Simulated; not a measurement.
# Simulated STM of Ti(0001)-(2x2)-Cl, fcc site, part 3 of 3

Aim: Tersoff-Hamann images and vacuum spectra of Ti(0001)-(2x2)-Cl, fcc site.

Plane-wave DFT, PBEsol, built-in PAW (the session's first sound run).

So far, work function, upper face (eV): step 2 (relaxation) 4.17; step 3 (band densities for the images) 4.17.

## 4. Another functional: hamiltonian.xc = "r2scan"

This step: plane-wave DFT, r2SCAN, built-in PAW; Tersoff-Hamann images, but for the change named below.

The geometry is kept and the functional is r2SCAN; other changes against the main runs: but for the change named below files and cutoff 420 → 500.

Input file input.yaml:

```yaml
crystal:
  lattice:
    - [5.9, 0.0, 0.0]
    - [2.95, 5.1095498823, 0.0]
    - [0.0, 0.0, 26.0855749784]
  atoms:
    - { symbol: Ti, position: [0.3333333333, 0.3333333333, 0.3258505901] }
    - { symbol: Ti, position: [0.3333333333, 0.8333333333, 0.3258505901] }
    - { symbol: Ti, position: [0.8333333333, 0.3333333333, 0.3258505901] }
    - { symbol: Ti, position: [0.8333333333, 0.8333333333, 0.3258505901] }
    - { symbol: Ti, position: [0.0, 0.0, 0.4156435121] }
    - { symbol: Ti, position: [0.0, 0.5, 0.4156435121] }
    - { symbol: Ti, position: [0.5, 0.0, 0.4156435121] }
    - { symbol: Ti, position: [0.5, 0.5, 0.4156435121] }
    - { symbol: Ti, position: [0.3307719865, 0.3307719865, 0.505896251] }
    - { symbol: Ti, position: [0.3307719865, 0.8384560271, 0.505896251] }
    - { symbol: Ti, position: [0.8384560271, 0.3307719865, 0.505896251] }
    - { symbol: Ti, position: [0.8333333333, 0.8333333333, 0.5030942248] }
    - { symbol: Ti, position: [-0.0077449602, -0.0077449602, 0.5878937705] }
    - { symbol: Ti, position: [-0.0077449602, 0.5154899204, 0.5878937705] }
    - { symbol: Ti, position: [0.5154899204, -0.0077449602, 0.5878937705] }
    - { symbol: Ti, position: [0.5, 0.5, 0.5852616595] }
    - { symbol: Cl, position: [0.1666666667, 0.1666666667, 0.6534707654] }
kpoints:
  mp_grid: { grid: [12, 12, 1] }
hamiltonian:
  xc: r2scan
scf:
  occupations: { method: fermi_dirac, width: 0.05 }
  convergence: { dr2_threshold: 1.0e-09 }
  n_extra_bands: 33
efield:
  axis: 3
  dipole_correction: true
  ramp_position: 0.97
  ramp_width: 0.06
output:
  band_densities: [{ e_range: [-0.5, 0] }, { e_range: [0, 0.5] }]
  write_potential: true
  write_density: true
  volumetric_format: npy
```

Started as:

```
$ dft run input.yaml --threads 4 --pin off --max-ram 12288MiB --backend cpu --events-out ev --progress --plain --runs-dir out
```

Numbers of over 12 decimals in the logs are rounded to 6 here.

What it wrote:

```text
[...]
Crystal: 17 atoms, lattice volume = 786.385 Å³
Basis set: ecut = 500 eV, 20015 PW (Γ), exchange–correlation on 180×180×768 points (64 copies of the dense FFT grid, shifted against one another)
Bands: 133, of which v1, the nominal top of the filled ones, is band 100 counted from 1 (99 counted from 0)
Symmetry: 6 space group operations
[...]
k-points: 19 of 144 (time reversal used)
[...]
SCF iter   1: F=—  HF=-41148.753605 eV  |F-HF|=—  |Δ(HF+E_count)|=         —  Δρ=1.23e-2  dr2=6.47e0  dr2_τ=1.54e-1  ethr=1.77e-3  p=0.069 e·Å  D=1.60e-2 V/Å  ΔV_dip=-0.42 eV  dr2_dipole=2.07e0  V_vac-E_F(+/−)=3.54/3.96 eV  ⟨swp⟩=9.4  Hψ=12043  notcnv=0  defer=19
[...]
SCF iter  14: F=-41149.011856 eV  HF=-41149.011856 eV  |F-HF|=1.16e-10  |Δ(HF+E_count)|=  7.79e-10  Δρ=1.07e-7  dr2=3.55e-10  dr2_τ=3.27e-12  ethr=1.00e-12  p=0.080 e·Å  D=1.84e-2 V/Å  ΔV_dip=-0.48 eV  dr2_dipole=4.44e-11  V_vac-E_F(+/−)=4.12/4.60 eV  ⟨swp⟩=2.0  Hψ=4182  notcnv=0
SCF 1 converged in 14 iterations: F = -41149.011856 eV  dr2 = 3.55e-10
[...]
SCF converged after 14 iterations
Free energy (F): -41149.011856 eV
[...]
Internal energy: -41148.778649 eV  (E = F + TS)
E sigma→0 (E₀):  -41148.895252 eV
Entropy (-TS):   -0.233208 eV (-13.718 meV/atom)
Fermi energy:    2.328988 eV
Dipole field:    D = 0.018425 V/Å  (p = 0.080073 e·Å, saw-weighted, corrected)
Work function:   Φ+ = 4.1154 eV   Φ− = 4.5961 eV
[...]
--- Band table (eV; the first three rows and the last of 19) ---
  k-point 0: bands = [... 96 lower, 2.4444, 2.5731, 2.7140, 2.7140, 2.7209, 2.9301, 3.0516, 3.0516, ... 29 higher]
  k-point 1: bands = [... 96 lower, 2.4457, 2.5580, 2.6805, 2.6845, 2.6983, 2.8556, 3.0198, 3.0363, ... 29 higher]
  k-point 2: bands = [... 96 lower, 2.4344, 2.5105, 2.5952, 2.6012, 2.6145, 2.7326, 2.8983, 2.9521, ... 29 higher]
  k-point 18: bands = [... 96 lower, 1.7624, 1.9492, 1.9533, 1.9701, 2.0050, 2.1864, 2.2622, 2.2660, ... 29 higher]
--- Band densities, each state counted as filled ---
  window                                       electrons  max residual (eV)  cut levels
  e_range: [-0.5, 0]                           10.458333             4.8e-6           0
  e_range: [0, 0.5]                            14.805556             3.0e-5           0
```

The job ended after 3.2 min (4 threads of Arm Neoverse V1, shared host; peak memory 5.4 GiB).

This step gave:

```yaml
energy_at_zero_smearing: -41148.8953 eV
work_function_upper_face: 4.115 eV
work_function_lower_face: 4.596 eV
dipole_along_the_normal: 0.08007 e·Å
decay_constant_at_minus_0p5_v: 1.169 Å⁻¹
decay_constant_at_plus_0p5_v: 1.107 Å⁻¹
step_between_the_vacuum_levels: -0.4806 eV
```

Tip height over the top atom over a1 and a2. Constant current at the density 3.637e-06 e/Å^3, sample bias -0.5 V.

Ten even steps from '0' (2.71 Å) to '9' (3.76 Å):
```
76542111345678999999987
87654322345678999999998
88766544456778999999999
98877655556778899999999
99887766666778899999999
99988777777788899999999
99988887777788899999999
99988888777888889999999
98888888888888888888999
88888888888888888888888
77777888888888888877777
66777777888888887777766
55566677778888877766655
44445566777888877765544
22223345677888877765433
11111234567788887765421
00000013467788888765421
00000002356788888776531
10000001356778888877642
31000001246778888887654
43100001245778899988765
64310001245678899998876
76431001245678999999887
```
Columns: a1 from 0 to 0.978; rows upwards: a2 from 0 to 0.978.

Tip height over the top atom over a1 and a2. Constant current at the density 4.056e-06 e/Å^3, sample bias +0.5 V.

Ten even steps from '_' (2.88 Å) to '@' (3.70 Å):
```
##**++--::......::==++**##%%%%@@@@@@@@@@@@%%##
%%##**++==--::::--==++**##%%%%@@@@@@@@@@@@@@%%
%%%%##**++========++++**##%%%%@@@@@@@@@@@@@@@@
@@%%%%####**++++++++**####%%%%@@@@@@@@@@@@@@@@
@@@@%%%%####********####%%%%%%@@@@@@@@@@@@@@@@
@@@@@@%%%%%%############%%%%%%@@@@@@@@@@@@@@@@
@@@@@@@@%%%%%%%%%%%%%%%%%%%%@@@@@@@@@@@@@@@@@@
@@@@@@@@@@%%%%%%%%%%%%%%%%%%%%@@@@@@@@@@@@@@@@
%%%%%%@@@@%%%%%%%%%%%%%%%%%%%%%%@@%%%%%%%%%%%%
%%%%%%%%%%%%%%%%%%@@@@@@@@%%%%%%%%%%%%%%%%%%%%
########%%%%%%%%%%@@@@@@@@@@%%%%%%%%%%########
********####%%%%%%%%@@@@@@@@%%%%%%######******
++++++++****####%%%%%%@@@@@@%%%%%%####**++++++
------====++****##%%%%%%@@@@%%%%%%##**++++====
::::::::::--==++**##%%%%%%%%%%%%%%##**++==--::
..______....::==++**##%%%%%%%%%%%%##**++==::..
____________..::==**##%%%%%%%%%%%%##**++==::..
______________..--++**##%%%%%%%%%%%%##**==--..
..____________..::==**##%%%%@@@@%%%%####++==::
::..____________::==++**##%%@@@@@@%%%%##**++--
==::..__________::--++**##%%%%@@@@@@%%%%##**++
++==::..________::--++**##%%%%@@@@@@@@%%%%##**
**++==::..____..::--++**##%%%%@@@@@@@@@@%%%%##
```
Columns: a1 from 0 to 0.978; rows upwards: a2 from 0 to 0.978.

The work function comes to 4.12 eV, -0.05 eV from the first level.

## 5. Another functional: hamiltonian.xc = "lda"

This step: plane-wave DFT, LDA, built-in PAW; Tersoff-Hamann images, but for the change named below.

The geometry is kept and the functional is LDA; other changes against the main runs: but for the change named below files.

input.yaml: that of step 4 with these lines changed.

```diff
@@ -26,3 +26,3 @@
 hamiltonian:
-  xc: r2scan
+  xc: lda
 scf:
```

What it wrote:

```text
[...]
Crystal: 17 atoms, lattice volume = 786.385 Å³
Basis set: ecut = 420 eV, 15267 PW (Γ)
Bands: 133, of which v1, the nominal top of the filled ones, is band 100 counted from 1 (99 counted from 0)
Symmetry: 6 space group operations
[...]
k-points: 19 of 144 (time reversal used)
[...]
SCF iter   1: F=—  HF=-40243.651919 eV  |F-HF|=—  |Δ(HF+E_count)|=         —  Δρ=9.22e-3  dr2=1.00e1  ethr=1.77e-3  p=0.069 e·Å  D=1.60e-2 V/Å  ΔV_dip=-0.42 eV  dr2_dipole=4.35e0  V_vac-E_F(+/−)=3.99/4.41 eV  ⟨swp⟩=9.2  Hψ=11928  notcnv=0  defer=3
[...]
SCF iter  12: F=-40243.554667 eV  HF=-40243.554667 eV  |F-HF|=1.46e-11  |Δ(HF+E_count)|=  9.46e-11  Δρ=1.25e-7  dr2=2.49e-10  ethr=1.00e-12  p=0.049 e·Å  D=1.12e-2 V/Å  ΔV_dip=-0.29 eV  dr2_dipole=2.57e-11  V_vac-E_F(+/−)=4.35/4.64 eV  ⟨swp⟩=13.8  Hψ=6788  notcnv=0
SCF 1 converged in 12 iterations: F = -40243.554667 eV  dr2 = 2.49e-10
[...]
SCF converged after 12 iterations
Free energy (F): -40243.554667 eV
[...]
Internal energy: -40243.292672 eV  (E = F + TS)
E sigma→0 (E₀):  -40243.423669 eV
Entropy (-TS):   -0.261994 eV (-15.411 meV/atom)
Fermi energy:    2.101403 eV
Dipole field:    D = 0.011170 V/Å  (p = 0.048543 e·Å, saw-weighted, corrected)
Work function:   Φ+ = 4.3503 eV   Φ− = 4.6416 eV
[...]
--- Band table (eV; the first three rows and the last of 19) ---
  k-point 0: bands = [... 96 lower, 2.1722, 2.3399, 2.4876, 2.4876, 2.5461, 2.6921, 2.6921, 2.7261, ... 29 higher]
  k-point 1: bands = [... 96 lower, 2.1784, 2.3261, 2.4466, 2.4535, 2.4996, 2.6360, 2.6831, 2.6920, ... 29 higher]
  k-point 2: bands = [... 96 lower, 2.1737, 2.2757, 2.3475, 2.3578, 2.4152, 2.4672, 2.5959, 2.6333, ... 29 higher]
  k-point 18: bands = [... 96 lower, 1.5931, 1.7558, 1.7565, 1.7625, 1.8065, 1.9994, 2.0687, 2.0710, ... 29 higher]
--- Band densities, each state counted as filled ---
  window                                       electrons  max residual (eV)  cut levels
  e_range: [-0.5, 0]                           10.958333             4.4e-6           0
  e_range: [0, 0.5]                            16.000000             1.3e-4           0
```

Elapsed: 97 s, on 4 threads; peak memory 3.4 GiB; 6.4 min of CPU time.

Numbers from this step:

| Quantity | Value |
| --- | --- |
| energy at zero smearing | -40243.4237 eV |
| work function, upper face | 4.350 eV |
| work function, lower face | 4.642 eV |
| dipole along the normal | 0.04854 e·Å |
| decay constant at -0.5 V | 1.174 Å⁻¹ |
| decay constant at +0.5 V | 1.133 Å⁻¹ |
| step between the vacuum levels | -0.2914 eV |

Tip height over the top atom over a1 and a2. Constant current at the density 3.782e-06 e/Å^3, sample bias -0.5 V.

Ten even steps from '0' (2.74 Å) to '9' (3.75 Å):
```
87653333567889999998
88765444567889999999
98876655667889999999
99887666667889999999
99988777777889999999
99988877777888999999
99988887777888899999
88888887777788888888
88888887777778888888
77777777777777777777
66666677777777776666
54555667777777776655
33333456777777776543
21112345677888776543
10000134667888876643
20000023567888887653
31000013567888888765
53100013567889998876
64310013467889999887
76532123567889999988
```
Columns: a1 from 0 to 0.95; rows upwards: a2 from 0 to 0.95.

Tip height over the top atom over a1 and a2. Constant current at the density 4.096e-06 e/Å^3, sample bias +0.5 V.

Values in Å, 12 rows by 16 columns, each cell a mean:
```
3.55 3.47 3.38 3.28 3.21 3.22 3.29 3.38 3.49 3.56 3.62 3.66 3.68 3.68 3.66 3.62
3.62 3.57 3.51 3.44 3.37 3.34 3.37 3.42 3.50 3.57 3.62 3.66 3.68 3.69 3.68 3.66
3.66 3.63 3.59 3.55 3.49 3.46 3.46 3.48 3.53 3.57 3.61 3.64 3.67 3.68 3.68 3.68
3.65 3.63 3.62 3.60 3.57 3.55 3.53 3.54 3.55 3.58 3.60 3.62 3.64 3.65 3.65 3.65
3.59 3.59 3.59 3.59 3.58 3.57 3.57 3.57 3.57 3.58 3.58 3.59 3.59 3.59 3.59 3.59
3.50 3.51 3.51 3.53 3.54 3.56 3.57 3.58 3.58 3.57 3.57 3.55 3.54 3.52 3.51 3.50
3.35 3.35 3.36 3.39 3.44 3.48 3.53 3.56 3.57 3.57 3.56 3.53 3.48 3.43 3.39 3.36
3.19 3.18 3.19 3.21 3.29 3.37 3.45 3.52 3.56 3.57 3.57 3.53 3.47 3.39 3.31 3.24
3.08 3.05 3.05 3.06 3.13 3.24 3.36 3.46 3.54 3.57 3.58 3.56 3.50 3.42 3.31 3.18
3.12 3.04 3.00 3.00 3.04 3.14 3.28 3.40 3.51 3.57 3.60 3.60 3.56 3.50 3.40 3.28
3.27 3.14 3.05 3.01 3.04 3.12 3.25 3.38 3.50 3.57 3.61 3.63 3.62 3.57 3.51 3.41
3.42 3.31 3.19 3.09 3.07 3.13 3.25 3.37 3.49 3.56 3.62 3.65 3.65 3.63 3.59 3.53
```
Columns: a1 from 0 to 0.95; rows upwards: a2 from 0 to 0.95.

The work function comes to 4.35 eV, +0.18 eV from the first level.

## 6. The same run with other settings

This step: plane-wave DFT, PBEsol, built-in PAW; Tersoff-Hamann images.

A run with a changed input: it repeats the earlier run that gave the images with kpoints.mp_grid.grid from [12, 12, 1] to [3, 3, 1]; its output block differs too.

input.yaml: that of step 5 with these lines changed.

```diff
@@ -24,5 +24,5 @@
 kpoints:
-  mp_grid: { grid: [12, 12, 1] }
+  mp_grid: { grid: [3, 3, 1] }
 hamiltonian:
-  xc: lda
+  xc: pbesol
 scf:
```

What it wrote:

```text
[...]
Crystal: 17 atoms, lattice volume = 786.385 Å³
Basis set: ecut = 420 eV, 15267 PW (Γ)
Bands: 133, of which v1, the nominal top of the filled ones, is band 100 counted from 1 (99 counted from 0)
Symmetry: 6 space group operations
[...]
k-points: 3 of 9 (time reversal used)
[...]
SCF iter   1: F=—  HF=-40638.514418 eV  |F-HF|=—  |Δ(HF+E_count)|=         —  Δρ=1.05e-2  dr2=1.43e1  ethr=1.77e-3  p=0.069 e·Å  D=1.60e-2 V/Å  ΔV_dip=-0.42 eV  dr2_dipole=6.11e0  V_vac-E_F(+/−)=3.75/4.17 eV  ⟨swp⟩=11.0  Hψ=1954  notcnv=0  defer=2
[...]
SCF iter  13: F=-40638.359427 eV  HF=-40638.359427 eV  |F-HF|=2.91e-11  |Δ(HF+E_count)|=  6.69e-10  Δρ=1.42e-7  dr2=2.99e-10  ethr=1.00e-12  p=0.059 e·Å  D=1.36e-2 V/Å  ΔV_dip=-0.35 eV  dr2_dipole=5.04e-11  V_vac-E_F(+/−)=4.19/4.54 eV  ⟨swp⟩=14.7  Hψ=1301  notcnv=0
SCF 1 converged in 13 iterations: F = -40638.359427 eV  dr2 = 2.99e-10
[...]
SCF converged after 13 iterations
Free energy (F): -40638.359427 eV
[...]
Internal energy: -40638.058505 eV  (E = F + TS)
E sigma→0 (E₀):  -40638.208966 eV
Entropy (-TS):   -0.300922 eV (-17.701 meV/atom)
Fermi energy:    2.258200 eV
Dipole field:    D = 0.013553 V/Å  (p = 0.058899 e·Å, saw-weighted, corrected)
Work function:   Φ+ = 4.1860 eV   Φ− = 4.5395 eV
[...]
--- Band table (eV) ---
  k-point 0: bands = [... 96 lower, 2.3422, 2.4905, 2.6340, 2.6340, 2.6803, 2.8856, 2.8856, 2.9131, ... 29 higher]
  k-point 1: bands = [... 96 lower, 2.1502, 2.1921, 2.2405, 2.2734, 2.2910, 2.4127, 2.4935, 2.5392, ... 29 higher]
  k-point 2: bands = [... 96 lower, 1.7539, 1.8902, 1.9011, 1.9024, 1.9702, 2.1708, 2.2070, 2.2270, ... 29 higher]
--- Band densities, each state counted as filled ---
  window                                       electrons  max residual (eV)  cut levels
  e_range: [-0.5, 0]                           10.000000             1.6e-6           0
  e_range: [0, 0.5]                            16.666667             6.4e-6           0
```

It took 16 s on 4 threads; peak memory 1.6 GiB; 62 s of CPU time.

```tsv
quantity	this run	earlier run	difference
work function, upper face (eV)	4.186	4.170	0.016
work function, lower face (eV)	4.539	4.536	0.0034
dipole along the normal (e·Å)	0.05890	0.06107	-0.0022
decay constant at -0.5 V (Å⁻¹)	1.173	1.153	0.020
corrugation at -0.5 V, setpoint from 3.5 Å (Å)	0.9073	1.030	-0.12
decay constant at +0.5 V (Å⁻¹)	1.092	1.106	-0.015
corrugation at +0.5 V, setpoint from 3.5 Å (Å)	0.7788	0.7167	0.062
```

What moves beyond 0.01 in its unit (for the dipole 0.5 % and 5e-5 e·Å, for corrugations under 0.1 Å a tenth of their size): corrugation at -0.5 V, setpoint from 3.5 Å (-0.123 Å), dipole along the normal (-0.00217 e·Å), corrugation at +0.5 V, setpoint from 3.5 Å (+0.0621 Å), decay constant at -0.5 V (+0.0205 Å⁻¹) and work function, upper face (+0.0164 eV), among others.

The change shows in the results, which are not taken further.

## 7. A changed input

Another changed input: it repeats the earlier run that gave the images with scf.occupations.method from fermi_dirac to gaussian and scf.occupations.width from 0.05 to 0.3; its output block differs too.

input.yaml: that of step 6 with these lines changed.

```diff
@@ -24,3 +24,3 @@
 kpoints:
-  mp_grid: { grid: [3, 3, 1] }
+  mp_grid: { grid: [12, 12, 1] }
 hamiltonian:
@@ -28,3 +28,3 @@
 scf:
-  occupations: { method: fermi_dirac, width: 0.05 }
+  occupations: { method: gaussian, width: 0.3 }
   convergence: { dr2_threshold: 1.0e-09 }
```

What it wrote:

```text
[...]
Crystal: 17 atoms, lattice volume = 786.385 Å³
Basis set: ecut = 420 eV, 15267 PW (Γ)
Bands: 133, of which v1, the nominal top of the filled ones, is band 100 counted from 1 (99 counted from 0)
Symmetry: 6 space group operations
[...]
k-points: 19 of 144 (time reversal used)
[...]
SCF iter   1: F=—  HF=-40639.073921 eV  |F-HF|=—  |Δ(HF+E_count)|=         —  Δρ=8.39e-3  dr2=7.34e0  ethr=1.77e-3  p=0.069 e·Å  D=1.60e-2 V/Å  ΔV_dip=-0.42 eV  dr2_dipole=3.09e0  V_vac-E_F(+/−)=3.77/4.19 eV  ⟨swp⟩=8.0  Hψ=11689  notcnv=0
[...]
SCF iter  11: F=-40638.980049 eV  HF=-40638.980049 eV  |F-HF|=5.09e-11  |Δ(HF+E_count)|=   3.35e-9  Δρ=2.38e-7  dr2=7.77e-10  ethr=1.00e-12  p=0.052 e·Å  D=1.19e-2 V/Å  ΔV_dip=-0.31 eV  dr2_dipole=1.69e-10  V_vac-E_F(+/−)=4.16/4.48 eV  ⟨swp⟩=15.2  Hψ=7480  notcnv=0
SCF 1 converged in 11 iterations: F = -40638.980049 eV  dr2 = 7.77e-10
[...]
SCF converged after 11 iterations
Free energy (F): -40638.980049 eV
[...]
Internal energy: -40637.687262 eV  (E = F + TS)
E sigma→0 (E₀):  -40638.333655 eV
Entropy (-TS):   -1.292787 eV (-76.046 meV/atom)
Fermi energy:    2.279886 eV
Dipole field:    D = 0.011921 V/Å  (p = 0.051806 e·Å, saw-weighted, corrected)
Work function:   Φ+ = 4.1644 eV   Φ− = 4.4754 eV
[...]
--- Band table (eV; the first three rows and the last of 19) ---
  k-point 0: bands = [... 96 lower, 2.3678, 2.5306, 2.6665, 2.6665, 2.7220, 2.9098, 2.9098, 2.9423, ... 29 higher]
  k-point 1: bands = [... 96 lower, 2.3725, 2.5165, 2.6297, 2.6348, 2.6848, 2.8212, 2.8990, 2.8996, ... 29 higher]
  k-point 2: bands = [... 96 lower, 2.3672, 2.4675, 2.5376, 2.5455, 2.6072, 2.6537, 2.8003, 2.8427, ... 29 higher]
  k-point 18: bands = [... 96 lower, 1.7764, 1.9467, 1.9475, 1.9568, 1.9949, 2.1844, 2.2489, 2.2537, ... 29 higher]
--- Band densities, each state counted as filled ---
  window                                       electrons  max residual (eV)  cut levels
  e_range: [-0.5, 0]                           11.250000             4.2e-6           0
  e_range: [0, 0.5]                            15.666667             2.6e-5           0
```

Run time: 96 s. Hardware: 4 threads; peak memory 3.4 GiB; 6.3 min of CPU time.

```tsv
quantity	this run	earlier run	difference
work function, upper face (eV)	4.164	4.170	-0.0051
work function, lower face (eV)	4.475	4.536	-0.061
dipole along the normal (e·Å)	0.05181	0.06107	-0.0093
decay constant at -0.5 V (Å⁻¹)	1.152	1.153	-7.0e-4
corrugation at -0.5 V, setpoint from 3.5 Å (Å)	1.031	1.030	7.0e-4
decay constant at +0.5 V (Å⁻¹)	1.105	1.106	-0.0013
corrugation at +0.5 V, setpoint from 3.5 Å (Å)	0.7173	0.7167	5.6e-4
```

What moves beyond 0.01 in its unit (for the dipole 0.5 % and 5e-5 e·Å, for corrugations under 0.1 Å a tenth of their size): dipole along the normal (-0.00926 e·Å) and work function, lower face (-0.0607 eV).

The change shows in the results, which are not taken further.

## 8. Outcome

```yaml
work_function: 4.17 eV
filled_states_sample_bias_minus_0p1_v_setpoint_the_mean_density_at_3p5_a: corrugation 1.0 Å, highest 1.6 Å off the nearest upper atom (Ti)
filled_states_sample_bias_minus_0p5_v_setpoint_the_mean_density_at_3p5_a: corrugation 1.0 Å, highest 1.6 Å off the nearest upper atom (Ti)
filled_states_sample_bias_minus_1_v_setpoint_the_mean_density_at_3p5_a: corrugation 0.54 Å, highest 1.6 Å off the nearest upper atom (Ti)
empty_states_sample_bias_plus_0p1_v_setpoint_the_mean_density_at_3p5_a: corrugation 0.96 Å, highest 1.6 Å off the nearest upper atom (Ti)
empty_states_sample_bias_plus_0p5_v_setpoint_the_mean_density_at_3p5_a: corrugation 0.72 Å, highest 1.7 Å off the nearest upper atom (Ti)
empty_states_sample_bias_plus_1_v_setpoint_the_mean_density_at_3p5_a: corrugation 0.55 Å, highest 1.6 Å off the nearest upper atom (Ti)
```

**Reading.** The bright spots lie over a site between the upper atoms in the filled states and over a site between the upper atoms in the empty states, with corrugations from 0.54 to 1.0 Å. Between 3 and 5 Å the density falls as exp(−2κz) with κ from 1.08 to 1.18 Å⁻¹, so the current drops by a factor of 8.7 to 11 per ångström. Windows of 0.1 eV or less hold few states of the mesh, so their images are sensitive to sampling. The Tersoff-Hamann model takes an s-wave tip and leaves out forces between tip and sample. The in-plane cell was held at the value typed in, not relaxed.

[Logs are printed without paths, hosts, clocks, repeated set-up lines and the standing remarks that a program may print on its own settings, such as how far it seeks lower states.]

[Hosts, paths, dates, database ids (printed as entryN), source tags and the programs' standing remarks are cut or masked in the printed files.]
